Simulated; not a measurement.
# NbC/WS2/TaN: predicting the current at a higher bias

How it was computed: unnamed code, plane waves with PAW datasets, PBE. The lower electrode is NbC (rock salt 111), the upper TaN (rock salt 111) and the barrier 6 atomic planes of WS2 (2H layers), 14.3 Å between the electrodes' last planes; the interfaces come from a short slab relaxed first (with D3(BJ) where the barrier is layered). Density and potential are solved under bias with the ions held; a positive bias raises the lower lead's Fermi level. The zero-bias conductance is G₀ = 7.06e11 S/m². The mesh check is the change of the current on every other mesh point.

Runs in hand:

```tsv
V (V)	J (ampere/m²)	J / G₀V	mesh check (%)	lead misfit (meV)
−0.20	−1.34e11	0.9508	34	28
+0.20	2.89e11	2.0489	5	29
```

Task: Write J = G₀V (1 + aV + bV²), the first terms of a series in the bias, fix a and b from the two rows, and predict J at +1 V.

Working: The odd part gives a = (2.0489 − 0.9508) / (2 × 0.2) = 2.745 V⁻¹, and the even part b = ((2.0489 + 0.9508) / 2 − 1) / 0.2² = 12.496 V⁻². At 1 V the bracket is 1 + (2.745) + (12.496) = 16.242, so J = 1.15e13 ampere/m².

What the calculation gave: The run gave 3.72e12 ampere/m² (J / G₀V = 5.275), with a mesh check of 12 %. The prediction is 3.08 times that, too high by a factor of 3.1. Whether higher terms of the series or mesh errors of the fitted rows make the miss wasn't traced.

**Limits.** The interfaces are ideal, one cell wide, strained to a common net and relaxed from one registry with their symmetry kept. No spin-orbit coupling, phonons, disorder or image charges enter. The rows shown are chosen by tests on error estimates (under 100 to 120 %), lead steps (under 150 meV, though the program warns over 25), intact interfaces and, for fits, a steady trend in the rows shown; the data set holds 87 series of this kind, and not all pass.

Wall times in the study that this comes from, which may hold more runs than are used here (cutoff 420 eV), all on 4 threads of Arm Neoverse V1, shared host:

| run | level | formula | atoms | k-mesh | wall time |
| --- | --- | --- | --- | --- | --- |
| cell relaxation | PBE+D3(BJ) | NbC | 6 | 12×12×4 | 12 s |
| cell relaxation | PBE+D3(BJ) | TaN | 6 | 12×12×4 | 15 s |
| relaxation of atoms | PBE+D3(BJ) | TaNbWCS2N | 14 | 8×8×1 | 60 s |
| SCF and current under bias | PBE | Ta9Nb8W2C9S4N8 | 40 | 12×12×1 | 41 min |

[Logs are printed without paths, hosts, clocks, repeated set-up lines and the standing remarks that a program may print on its own settings, such as how far it seeks lower states.]
